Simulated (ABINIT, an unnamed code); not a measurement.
# BaZrO3 (Pm-3m): response to strain, field and displacements, part 2 of 3

Wanted: the second derivatives of the energy of BaZrO3 (Pm-3m) by strain, field and displacement.

ABINIT 10.8.3; DFT LDA, scalar-relativistic, plane waves, PseudoDojo norm-conserving pseudopotentials.

So far. Step 4 (Relaxing the cell and atoms): The volume changes by -0.0 % in this run and stands -0.4 % from the first cell. The relaxed cell has a = 4.150 Å (conventional setting).

## Step 7: Zone-centre response

The derivative of the wavefunctions by k comes first, since the response to a field is built on it; then the field and the displacements that symmetry doesn't supply are solved at q = 0. Strain perturbations add the elastic tensor; with an inversion centre the piezoelectric one vanishes.

It reads the wavefunctions written in step 5.

dfpt_gamma.abi

```
ndtset 2

# common to the responses
getwfk_filepath "gso_WFK"
kptopt 2
nqpt 1
qpt 0.0 0.0 0.0
asr 0
chneut 0

# d/dk
rfelfd1 2
rfdir1 1 1 1
iscf1 -3
tolwfr1 1.0d-20

# displacements, field, strain
rfphon2 1
rfatpol2 1 5
rfdir2 1 1 1
rfelfd2 3
getddk2 1
rfstrs2 3
tolvrs2 1.0d-10
prtwf2 0

# basis, mesh and filling
ecut 44.0
ecutsm 3.0
ngkpt 6 6 6
nshiftk 1
shiftk 0.5 0.5 0.5
istwfk *1
occopt 1
nband 20
nstep 100
diemac 9.0
prtebands 0
prtgsr 0
useylm 1

# cell and atoms
acell 3*1.0 Angstrom
rprim 
    4.149697835 0.0 0.0
    0.0 4.149697835 0.0
    0.0 0.0 4.149697835
ntypat 3
znucl 56 40 8
natom 5
typat 1 2 3 3 3
xred 
    0.0 0.0 0.0
    0.5 0.5 0.5
    0.5 0.5 0.0
    0.5 0.0 0.5
    0.0 0.5 0.5
pp_dirpath "./pseudo"
pseudos "Ba.upf, Zr.upf, O.upf"
```

Started as:

```sh
OMP_NUM_THREADS=1 mpirun -n 16 abinit dfpt_gamma.abi > dfpt_gamma.log
```

Numbers of over 12 decimals in the logs are rounded to 6 here.

dfpt_gamma.abo, the main output file:

```text
[banners, grids, parts of the stress and lines that vanish by symmetry left out]
- input  file    -> dfpt_gamma.abi
- output file    -> dfpt_gamma.abo
- root for input  files -> dfpt_gammai
[...]
DATASET    1 : space group Pm -3 m (#221); Bravais cP (primitive cubic)
[...]
nfft =      110592          nkpt =         108
[...]
DATASET    2 : space group Pm -3 m (#221); Bravais cP (primitive cubic)
[...]
nfft =      110592          nkpt =         108
[...]
== DATASET  1 ==================================================================
[...]
cutoff_energies: {ecut:  44.0, pawecutdg:  -1.0, }
[...]
-  8.00000   6.00000  201201                  znucl, zion, pspdat
[...]
Perturbation : derivative vs k along direction   1
[...]
-ETOT  1  -26.494009110154     -2.649E+01 2.908E-01 0.000E+00
 ETOT  2  -26.664721482234     -1.707E-01 6.555E-03 0.000E+00
 ETOT  3  -26.670307640575     -5.586E-03 3.496E-04 0.000E+00
 ETOT  4  -26.670583607645     -2.760E-04 2.073E-05 0.000E+00
 ETOT  5  -26.670600323709     -1.672E-05 2.228E-06 0.000E+00
[...]
At SCF step   20   max residual=  9.99E-21 < tolwfr=  1.00E-20 =>converged.
[...]
Perturbation : derivative vs k along direction   2
[...]
-ETOT  1  -26.492953861059     -2.649E+01 2.908E-01 0.000E+00
[...]
At SCF step   20   max residual=  9.99E-21 < tolwfr=  1.00E-20 =>converged.
[...]
Perturbation : derivative vs k along direction   3
[...]
-ETOT  1  -26.494009018891     -2.649E+01 2.908E-01 0.000E+00
[...]
At SCF step   20   max residual=  9.99E-21 < tolwfr=  1.00E-20 =>converged.
[...]
1        1       0.7881956208    0.0000000000
     1        2       0.0000000000    0.0000000000
     1        3       0.0000000000    0.0000000000
     2        1       0.0000000000    0.0000000000
     2        2       0.7881956208    0.0000000000
     2        3       0.0000000000    0.0000000000
     3        1       0.0000000000    0.0000000000
     3        2       0.0000000000    0.0000000000
     3        3       0.7881956208    0.0000000000
[...]
== DATASET  2 ==================================================================
[...]
cutoff_energies: {ecut:  44.0, pawecutdg:  -1.0, }
[...]
Perturbation : displacement of atom   1   along direction   1
[...]
-ETOT  1   2.895661     -7.971E+02 1.814E+00 1.929E+03
[...]
At SCF step    9       vres2   =  6.93E-11 < tolvrs=  1.00E-10 =>converged.
[...]
Perturbation : displacement of atom   2   along direction   1
[...]
-ETOT  1   9.417163     -2.661E+03 1.218E+01 1.479E+03
[...]
At SCF step   13       vres2   =  1.58E-12 < tolvrs=  1.00E-10 =>converged.
[...]
Perturbation : displacement of atom   3   along direction   1
[...]
-ETOT  1   7.072070     -3.682E+03 1.404E+00 8.470E+03
[...]
At SCF step   12       vres2   =  4.73E-11 < tolvrs=  1.00E-10 =>converged.
[...]
Perturbation : displacement of atom   3   along direction   3
[...]
-ETOT  1   18.473570493741     -3.767E+03 3.939E+00 1.553E+04
[...]
At SCF step   12       vres2   =  5.44E-12 < tolvrs=  1.00E-10 =>converged.
[...]
Perturbation : homogeneous electric field along direction   1
[...]
-ETOT  1  -91.735973812093     -9.174E+01 1.082E+00 7.819E+03
[...]
-ETOT  1   32.854963850176     -9.850E+01 2.933E-01 6.236E+04
[...]
-ETOT  1   32.850023720772     -9.850E+01 2.933E-01 6.236E+04
[...]
-ETOT  1   32.854963824855     -9.850E+01 2.933E-01 6.236E+04
[...]
-ETOT  1   3.193549     -6.017E+01 7.896E-02 6.151E+03
[...]
-ETOT  1   3.194036     -6.017E+01 7.896E-02 6.151E+03
[...]
At SCF step   10       vres2   =  8.07E-11 < tolvrs=  1.00E-10 =>converged.
[...]
-ETOT  1   3.193549     -6.017E+01 7.896E-02 6.151E+03
[...]
ETOT  9   1.464287     -2.702E-10 8.273E-11 2.832E-10
 ETOT 10   1.464287     -2.151E-11 1.103E-11 6.143E-11
 At SCF step   10       vres2   =  6.14E-11 < tolvrs=  1.00E-10 =>converged.
[...]
Dielectric tensor, in cartesian coordinates,
[...]
1    7   1    7         4.8861570830        -0.0000000000
   1    7   2    7        -0.0000000000        -0.0000000000
   1    7   3    7        -0.0000000000        -0.0000000000
   2    7   1    7        -0.0000000000        -0.0000000000
   2    7   2    7         4.8861570830        -0.0000000000
   2    7   3    7        -0.0000000000        -0.0000000000
   3    7   1    7        -0.0000000000        -0.0000000000
   3    7   2    7        -0.0000000000        -0.0000000000
   3    7   3    7         4.8861570830        -0.0000000000
  Effective charges, in cartesian coordinates,
[...]
1    1   1    7         2.7354013433         0.0000000000
   2    1   1    7         0.0000000000         0.0000000000
   3    1   1    7         0.0000000000         0.0000000000
   1    2   1    7         6.1067857537         0.0000000000
   2    2   1    7         0.0000000000         0.0000000000
[...]
Effective charges, in cartesian coordinates,
[...]
Rigid-atom elastic tensor , in cartesian coordinates,
[...]
2    3   1    9        -0.0000000000         0.0000000000
   2    3   2    9        -0.0000000000         0.0000000000
   2    3   3    9         0.0000000000         0.0000000000
   3    3   1    8         0.0000000000         0.0000000000
   3    3   2    8        -0.0000000000         0.0000000000
   3    3   3    8        -0.0000000000         0.0000000000
[...]
Rigid-atom proper piezoelectric tensor, in cartesian coordinates,
[...]
3    7   2    9         0.0000000000         0.0000000000
   3    7   3    9         0.0000000000         0.0000000000
  Phonon wavevector (reduced coordinates) :  0.00000  0.00000  0.00000
 Phonon energies in Hartree :
[...]
Phonon frequencies in cm-1    :
-  4.908241E-01  4.908243E-01  4.908250E-01  9.801766E+01  9.801766E+01
-  9.801766E+01  1.740077E+02  1.740077E+02  1.740077E+02  1.956297E+02
-  1.956297E+02  1.956297E+02  5.245614E+02  5.245614E+02  5.245614E+02
  Phonon at Gamma, with non-analyticity in the
[...]
Phonon energies in Hartree :
[...]
Phonon frequencies in cm-1    :
-  4.908241E-01  4.908243E-01  4.945039E-01  9.801766E+01  9.801766E+01
[...]
Phonon at Gamma, with non-analyticity in the
[...]
Phonon energies in Hartree :
[...]
Phonon frequencies in cm-1    :
[...]
Phonon at Gamma, with non-analyticity in the
[...]
Phonon energies in Hartree :
[...]
Phonon frequencies in cm-1    :
[...]
-  1.378007E+02  1.740077E+02  1.740077E+02  1.740077E+02  1.956297E+02
-  1.956297E+02  3.661352E+02  5.245614E+02  5.245614E+02  7.135812E+02
[...]
fcart2     0.0000000000E+00  0.0000000000E+00  0.0000000000E+00
           strten2     0.0000000000E+00  0.0000000000E+00  0.0000000000E+00
================================================================================
```

This step gave:

```
miss of the charge sum rule                                       : 0.008963 e
largest acoustic frequency at the zone centre before the sum rule : 0.49 cm⁻¹
highest optical zone-centre mode (no LO-TO term)                  : 524.6 cm⁻¹
lowest optical zone-centre mode                                   : 98.02 cm⁻¹
mean high-frequency dielectric constant                           : 4.886
largest Born charge in size (third of the trace)                  : 6.107 e
```

Born charge (rows field, columns displacement), before the sum rule (e), principal values of the symmetric part by kind of site:

| atom | atoms with these values | low | middle | high | mean |
| --- | --- | --- | --- | --- | --- |
| Ba1 | 1 | 2.74 | 2.74 | 2.74 | 2.74 |
| Zr2 | 1 | 6.11 | 6.11 | 6.11 | 6.11 |
| O3 | 3 | -4.79 | -2.02 | -2.02 | -2.94 |

In full for Ba1:

```
2.74 0.00 0.00
0.00 2.74 0.00
0.00 0.00 2.74
```

High-frequency dielectric tensor:

```
4.89 0.00 0.00
0.00 4.89 0.00
0.00 0.00 4.89
```

The acoustic modes at Γ come out as far as 0.5 cm⁻¹ from zero, where they should vanish, a small numerical error; the Born charges miss their sum rule by 0.0090 e, which is good.

## Step 8: Modes with the sum rule

anaddb reads the merged derivatives, imposes the acoustic sum rule and charge neutrality, and adds the LO-TO term along chosen directions. Relaxed-ion constants follow from the clamped ones, the internal strain and the force constants.

anaddb.abi

```
ddb_filepath "gamma_DDB"
output_file "anaddb.abo"
outdata_prefix "anaddb"
asr 1
chneut 1
enunit 2
eivec 1
nph1l 1
qph1l 0.0 0.0 0.0 1.0
dieflag 3
nph2l 3
qph2l 
    1.0 0.0 0.0 0.0
    0.0 0.0 1.0 0.0
    1.0 1.0 1.0 0.0
elaflag 3
instrflag 1
```

mrgddb.in

```
gamma_DDB
merged
2
dfpt_gammao_DS2_DDB
gso_DDB
```

Started as:

```sh
mrgddb < mrgddb.in > mrgddb.log
OMP_NUM_THREADS=1 anaddb anaddb.abi > anaddb.log
```

anaddb.abo, the main output file:

```text
[banners, grids, parts of the stress and lines that vanish by symmetry left out]
-outvars_anaddb: echo values of input variables ----------------------

 Flags :
[...]
Dielectric Tensor and Effective Charges
[...]
Effective charge tensors after
[...]
Phonon wavevector (reduced coordinates) :  0.00000  0.00000  0.00000
 Phonon energies in Hartree :
[...]
Phonon energies in meV     :
-  0.000000E+00  0.000000E+00  0.000000E+00  1.215229E+01  1.215229E+01
-  1.215229E+01  2.157386E+01  2.157386E+01  2.157386E+01  2.425488E+01
-  2.425488E+01  2.425488E+01  6.503709E+01  6.503709E+01  6.503709E+01
 Phonon frequencies in cm-1    :
-  0.000000E+00  0.000000E+00  0.000000E+00  9.801484E+01  9.801484E+01
-  9.801484E+01  1.740049E+02  1.740049E+02  1.740049E+02  1.956288E+02
-  1.956288E+02  1.956288E+02  5.245595E+02  5.245595E+02  5.245595E+02
 Phonon frequencies in Thz     :
-  0.000000E+00  0.000000E+00  0.000000E+00  2.938411E+00  2.938411E+00
-  2.938411E+00  5.216536E+00  5.216536E+00  5.216536E+00  5.864803E+00
-  5.864803E+00  5.864803E+00  1.572590E+01  1.572590E+01  1.572590E+01
 Phonon energies in Kelvin  :
-  0.000000E+00  0.000000E+00  0.000000E+00  1.410215E+02  1.410215E+02
-  1.410215E+02  2.503543E+02  2.503543E+02  2.503543E+02  2.814662E+02
-  2.814662E+02  2.814662E+02  7.547241E+02  7.547241E+02  7.547241E+02
[...]
-  1  0.00000000E+00  0.00000000E+00 -1.40842540E-03
-     0.00000000E+00  0.00000000E+00  0.00000000E+00
-  2  0.00000000E+00  0.00000000E+00 -1.40842503E-03
-     0.00000000E+00  0.00000000E+00  0.00000000E+00
-  3  0.00000000E+00  0.00000000E+00 -1.40842461E-03
-     0.00000000E+00  0.00000000E+00  0.00000000E+00
-  4  0.00000000E+00  0.00000000E+00 -1.40842398E-03
-     0.00000000E+00  0.00000000E+00  0.00000000E+00
-  5  0.00000000E+00  0.00000000E+00 -1.40842398E-03
-     0.00000000E+00  0.00000000E+00  0.00000000E+00
[...]
-  1  0.00000000E+00  1.40842540E-03  0.00000000E+00
-     0.00000000E+00  0.00000000E+00  0.00000000E+00
-  2  0.00000000E+00  1.40842503E-03  0.00000000E+00
-     0.00000000E+00  0.00000000E+00  0.00000000E+00
-  3  0.00000000E+00  1.40842398E-03  0.00000000E+00
-     0.00000000E+00  0.00000000E+00  0.00000000E+00
-  4  0.00000000E+00  1.40842461E-03  0.00000000E+00
-     0.00000000E+00  0.00000000E+00  0.00000000E+00
-  5  0.00000000E+00  1.40842398E-03  0.00000000E+00
-     0.00000000E+00  0.00000000E+00  0.00000000E+00
[...]
-  1  1.40842540E-03  0.00000000E+00  0.00000000E+00
-     0.00000000E+00  0.00000000E+00  0.00000000E+00
-  2  1.40842503E-03  0.00000000E+00  0.00000000E+00
-     0.00000000E+00  0.00000000E+00  0.00000000E+00
-  3  1.40842398E-03  0.00000000E+00  0.00000000E+00
-     0.00000000E+00  0.00000000E+00  0.00000000E+00
-  4  1.40842398E-03  0.00000000E+00  0.00000000E+00
-     0.00000000E+00  0.00000000E+00  0.00000000E+00
[...]
-  5 -5.43425698E-03  2.19062276E-07  0.00000000E+00
-     0.00000000E+00  0.00000000E+00  0.00000000E+00
[...]
-     1          0.000000    -0.000000    -0.000002     0.000002
-     2          0.000000     0.000002    -0.000000     0.000002
[...]
-   1     Real    0.0000E+00  0.0000E+00  0.0000E+00  0.0000E+00  0.0000E+00  0.0000E+00  0.0000E+00
[...]
-   2     Real    0.0000E+00  0.0000E+00  0.0000E+00  0.0000E+00  0.0000E+00  0.0000E+00  0.0000E+00
[...]
-   3     Real    0.0000E+00  0.0000E+00  0.0000E+00  0.0000E+00  0.0000E+00  0.0000E+00  0.0000E+00
[...]
-   4     Real    0.0000E+00  0.0000E+00  2.9868E-04  0.0000E+00 -1.4026E-10 -3.5998E-10  2.9868E-04
[...]
-   5     Real    5.1543E-13  2.9868E-04  0.0000E+00  1.2408E-08  1.4954E-14  3.5998E-10  2.9868E-04
[...]
-   6     Real    2.9868E-04  5.1543E-13  0.0000E+00 -1.2408E-08  1.4025E-10  0.0000E+00  2.9868E-04
[...]
-   7     Real    0.0000E+00  0.0000E+00  0.0000E+00  0.0000E+00  0.0000E+00  0.0000E+00  0.0000E+00
[...]
-   8     Real    0.0000E+00  0.0000E+00  0.0000E+00  0.0000E+00  0.0000E+00  0.0000E+00  0.0000E+00
[...]
-   9     Real    0.0000E+00  0.0000E+00  0.0000E+00  0.0000E+00  0.0000E+00  0.0000E+00  0.0000E+00
[...]
-  10     Real    0.0000E+00  1.8993E-14  4.9893E-04  0.0000E+00  5.2945E-10  3.0783E-09  4.9893E-04
[...]
-  11     Real    3.3203E-13  4.9893E-04  1.8993E-14 -1.2871E-08  7.9411E-14 -3.0783E-09  4.9893E-04
[...]
-  12     Real    4.9893E-04  3.3203E-13  0.0000E+00  1.2871E-08 -5.2953E-10 -1.3660E-14  4.9893E-04
[...]
-  13     Real    0.0000E+00  0.0000E+00  5.2366E-04  0.0000E+00  0.0000E+00  0.0000E+00  5.2366E-04
[...]
-  14     Real    1.2961E-11  5.2366E-04  0.0000E+00 -8.2384E-08  0.0000E+00  0.0000E+00  5.2366E-04
[...]
-  15     Real    5.2366E-04  1.2961E-11  0.0000E+00  8.2384E-08  0.0000E+00  0.0000E+00  5.2366E-04
[...]
Phonon at Gamma, with non-analyticity in the
[...]
Phonon energies in Hartree :
[...]
Phonon energies in meV     :
[...]
Phonon frequencies in cm-1    :
[...]
Phonon frequencies in Thz     :
[...]
Phonon energies in Kelvin  :
[...]
-  1.982897E+02  2.503543E+02  2.503543E+02  2.503543E+02  2.814662E+02
-  2.814662E+02  5.268919E+02  7.547241E+02  7.547241E+02  1.026860E+03
[...]
-  1  0.00000000E+00  0.00000000E+00  1.40842540E-03
-     0.00000000E+00  0.00000000E+00  0.00000000E+00
-  2  0.00000000E+00  0.00000000E+00  1.40842503E-03
-     0.00000000E+00  0.00000000E+00  0.00000000E+00
-  3  0.00000000E+00  0.00000000E+00  1.40842461E-03
-     0.00000000E+00  0.00000000E+00  0.00000000E+00
-  4  0.00000000E+00  0.00000000E+00  1.40842398E-03
-     0.00000000E+00  0.00000000E+00  0.00000000E+00
-  5  0.00000000E+00  0.00000000E+00  1.40842398E-03
-     0.00000000E+00  0.00000000E+00  0.00000000E+00
[...]
Phonon at Gamma, with non-analyticity in the
[...]
Phonon energies in Hartree :
[...]
Phonon energies in meV     :
-  0.000000E+00  0.000000E+00  0.000000E+00  1.215229E+01  1.215229E+01
-  1.708728E+01  2.157386E+01  2.157386E+01  2.157386E+01  2.425488E+01
-  2.425488E+01  4.540403E+01  6.503709E+01  6.503709E+01  8.848791E+01
 Phonon frequencies in cm-1    :
-  0.000000E+00  0.000000E+00  0.000000E+00  9.801484E+01  9.801484E+01
[...]
Phonon frequencies in Thz     :
[...]
Phonon energies in Kelvin  :
[...]
Phonon at Gamma, with non-analyticity in the
[...]
Phonon energies in Hartree :
[...]
Phonon energies in meV     :
[...]
Phonon frequencies in cm-1    :
[...]
Phonon frequencies in Thz     :
[...]
Phonon energies in Kelvin  :
[...]
-  1.982897E+02  2.503543E+02  2.503543E+02  2.503543E+02  2.814662E+02
-  2.814662E+02  5.268919E+02  7.547241E+02  7.547241E+02  1.026860E+03
[...]
-  4  1.11874449E-03  2.86718856E-03 -3.84084180E-04
-     0.00000000E+00  0.00000000E+00  0.00000000E+00
-  5 -4.36616945E-03 -7.34660311E-04 -3.84084180E-04
-     0.00000000E+00  0.00000000E+00  0.00000000E+00
[...]
Direction                     Dielectric constant
[...]
Elastic Tensor (clamped ion) (unit:10^2GP):
[...]
Elastic Tensor (relaxed ion) (unit:10^2GP):
[...]
-0.0000000   0.0000000   0.0000000  -0.0000000   1.1193398   0.0000000
   0.0000000  -0.0000000   0.0000000  -0.0000000   0.0000000   1.1193398
-
```

This step gave:

```
lowest optical zone-centre mode      : 98.01 cm⁻¹
mean static dielectric constant      : 62.67
highest mode moved by the LO-TO term : 713.7 cm⁻¹
```

No LO-TO term; unit eigenvectors of the mass-weighted matrix, from anaddb's displacements. Modes at Γ, with each element's share of the kinetic energy:

| mode | frequency (cm⁻¹) | symmetry | Ba % | Zr % | O % |
| --- | --- | --- | --- | --- | --- |
| 1 | 0.0 | acoustic | 50 | 33 | 17 |
| 2 | 0.0 | acoustic | 50 | 33 | 17 |
| 3 | 0.0 | acoustic | 50 | 33 | 17 |
| 4 | 98.0 | T1u | 42 | 9 | 49 |
| 5 | 98.0 | T1u | 42 | 9 | 49 |
| 6 | 98.0 | T1u | 42 | 9 | 49 |
| 7 | 174.0 | T2u | 0 | 0 | 100 |
| 8 | 174.0 | T2u | 0 | 0 | 100 |
| 9 | 174.0 | T2u | 0 | 0 | 100 |
| 10 | 195.6 | T1u | 8 | 55 | 37 |
| 11 | 195.6 | T1u | 8 | 55 | 37 |
| 12 | 195.6 | T1u | 8 | 55 | 37 |
| 13 | 524.6 | T1u | 0 | 2 | 97 |
| 14 | 524.6 | T1u | 0 | 2 | 97 |
| 15 | 524.6 | T1u | 0 | 2 | 97 |

Displacements in mode 4 (98.0 cm⁻¹), the largest set to 1:
```
Ba1  0.00  0.00 -0.49
Zr2  0.00  0.00  0.28
O3   0.00  0.00  0.59
O4   0.00  0.00  1.00
O5   0.00  0.00  1.00
```

Displacements in mode 13 (524.6 cm⁻¹), the largest set to 1:
```
Ba1  0.00  0.00  0.01
Zr2  0.00  0.00  0.07
O3   0.00  0.00 -1.00
O4   0.00  0.00  0.26
O5   0.00  0.00  0.26
```

Trace of the oscillator strength, degenerate modes summed. Infrared lines, with heights relative to the strongest:

| position (cm⁻¹) | lines merged | IR intensity, relative |
| --- | --- | --- |
| 98 | 3 | 57 |
| 174 | 3 | 0.0 |
| 196 | 3 | 95 |
| 525 | 3 | 100 |

Static dielectric tensor (ions relaxed, fixed cell):

```
62.67  0.00  0.00
 0.00 62.67  0.00
 0.00  0.00 62.67
```

C, clamped ions (GPa):

```
350.3  87.3  87.3   0.0   0.0   0.0
 87.3 350.3  87.3   0.0   0.0   0.0
 87.3  87.3 350.3   0.0   0.0   0.0
  0.0   0.0   0.0  89.3   0.0   0.0
  0.0   0.0   0.0   0.0  89.3   0.0
  0.0   0.0   0.0   0.0   0.0  89.3
```

C, relaxed ions (GPa):

```
350.3  87.3  87.3   0.0   0.0   0.0
 87.3 350.3  87.3   0.0   0.0   0.0
 87.3  87.3 350.3   0.0   0.0   0.0
  0.0   0.0   0.0  89.3   0.0   0.0
  0.0   0.0   0.0   0.0  89.3   0.0
  0.0   0.0   0.0   0.0   0.0  89.3
```

The rule moves no optical mode by more than 0.1 cm⁻¹.

(Part 2 of 3 ends here.)

[Host names and launcher messages were left out of these logs when they were recorded.]

[Logs are printed without paths, hosts, clocks, repeated set-up lines and the standing remarks that a program may print on its own settings, such as how far it seeks lower states.]

[Hosts, paths, dates, database ids (printed as entryN), source tags and the programs' standing remarks are cut or masked in the printed files.]
